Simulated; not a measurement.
## Local modes: Al on the Zn site, ionised in ZnO

Aim: the local vibrational modes of Al on the Zn site, ionised in ZnO.

Calculated with an electronic-structure code; DFT LDA, scalar-relativistic, plane waves, PAW; PAW set soft_1.

### Step 1. The host crystal

Symmetry: P6_3mc, No. 186, hexagonal system. Conventional cell: a = 3.250 Å, b = 3.250 Å, c = 5.210 Å, α = 90.00°, β = 90.00°, γ = 120.00°. Nearest to Zn lie 4 O at 1.97 to 1.98 Å. Nearest to O lie 4 Zn at 1.97 to 1.98 Å. Farther neighbours and most contacts between anions are not listed.

### Step 2. Relaxation of the host

The host crystal is relaxed at the same level, and its lengths set those of the cells that follow.

Contents of input.yaml:

```yaml
crystal:
  lattice:
    - [3.25, 0.0, 0.0]
    - [-1.625, 2.8145825623, 0.0]
    - [0.0, 0.0, 5.21]
  atoms:
    - { symbol: Zn, position: [0.3333333333, 0.6666666667, 0.0] }
    - { symbol: Zn, position: [0.6666666667, 0.3333333333, 0.5] }
    - { symbol: O, position: [0.3333333333, 0.6666666667, 0.378] }
    - { symbol: O, position: [0.6666666667, 0.3333333333, 0.878] }
kpoints:
  mp_grid: { grid: [12, 12, 6] }
hamiltonian:
  xc: lda
  pseudopotentials: { kind: paw, paw: { folder: soft_1 }, xc_functional: pbe }
scf:
  occupations: { method: gaussian, width: 0.02 }
output:
  forces: true
  stress: true
  eigenvalues: true
relax:
  adjacent_minimum: "off"
  f_tol: 0.002
  max_steps: 60
  cell: { stress_tol: 0.02 }
```

On the command line:

```console
$ dft run input.yaml --threads 16 --pin off --max-ram 40960MiB --backend cpu --events-out ev --progress --plain --runs-dir out
```

Numbers of over 12 decimals in the logs are rounded to 6 here.

Output:

```text
The last accepted step is kept in <dir> (removed where the run ends without a failure and the disk answers)
Engine: dft, aarch64-unknown-linux-gnu
Pseudopotentials: kind: paw
Pseudopotential: Zn, paw, valence charge 12, recommended cutoff 420 eV (normal), soft_1/Zn.paw
Pseudopotential: O, paw, valence charge 6, recommended cutoff 420 eV (normal), soft_1/O.paw
Functional definition: SPW92
[...]
cell:  # Å, volume = 45.3346 Å³
    - [3.187225, 0.0, -1.4457890772078625e-17]
    - [-1.593612, 2.760217, 7.228945386039317e-18]
    - [-2.317711105308368e-17, 0, 5.153160]
  atoms:
    - { symbol: Zn, position: [0.333333, 0.666667, -0.000204346] }
    - { symbol: Zn, position: [0.666667, 0.333333, 0.499796] }
    - { symbol: O, position: [0.333333, 0.666667, 0.378204] }
    - { symbol: O, position: [0.666667, 0.333333, 0.878204] }
[key lines of the parts left out:]
SCF converged after 8 iterations
Free energy (F): -7603.955547 eV
Fermi energy:    7.883893 eV
P = ⅓ Tr σ = -0.0052 GPa (-0.052 kbar)
```

Elapsed: 6.4 s, on 16 threads of Arm Neoverse V2, shared host; peak memory 0.63 GiB.

The steps of the relaxation:

```
step  energy less that of the first step (eV)  largest force component (eV/Å)  pressure (GPa)  volume (Å³)
   1                                   0.0000                          0.0793           -7.19        47.66
   2                                  -0.0467                          0.0620           -3.55        46.44
   3                                  -0.0634                          0.0112            0.34        45.30
   4                                  -0.0631                          0.0099            0.00        45.40
   5                                  -0.0631                          0.0049            0.00        45.39
   6                                  -0.0631                          0.0001            0.00        45.39
  7*                                  -0.0566                          0.0003           -0.21        45.39
   8                                  -0.0569                          0.0004            0.00        45.33
  9*                                  -0.0567                          0.0003           -0.01        45.33
```

Relaxation steps marked * repeat the geometry before them on a plane-wave basis chosen anew for their cell, so energy and pressure can jump there.

The run keeps the 12 symmetry operations that it works with, so distortions that break them were not tested.

```
conventional cell, symmetrised  before  after  change
                         a (Å)   3.250  3.187  -1.9 %
                         b (Å)   3.250  3.187  -1.9 %
                         c (Å)   5.210  5.153  -1.1 %
              volume (Å³/atom)   11.91  11.33  -4.9 %
```

Final coordinates:

```xyz
4
Lattice="3.1872 0.0000 0.0000 -1.5936 2.7602 0.0000 0.0000 0.0000 5.1532" Properties=species:S:1:pos:R:3 pbc="T T T"
Zn    0.0000    1.8401   -0.0011
Zn    1.5936    0.9201    2.5755
O     0.0000    1.8401    1.9489
O     1.5936    0.9201    4.5255
```

Numbers from this step:

```yaml
pressure: -0.005208 GPa
gap_on_the_k_mesh: 0.7938 eV
volume_per_atom: 11.33 Å³
```

The largest force component left is 0.35 meV/Å.

(Continued in part 2 of 3.)

[Logs are printed without paths, hosts, clocks, repeated set-up lines and the standing remarks that a program may print on its own settings, such as how far it seeks lower states.]

[Hosts, paths, dates, database ids (printed as entryN), source tags and the programs' standing remarks are cut or masked in the printed files.]
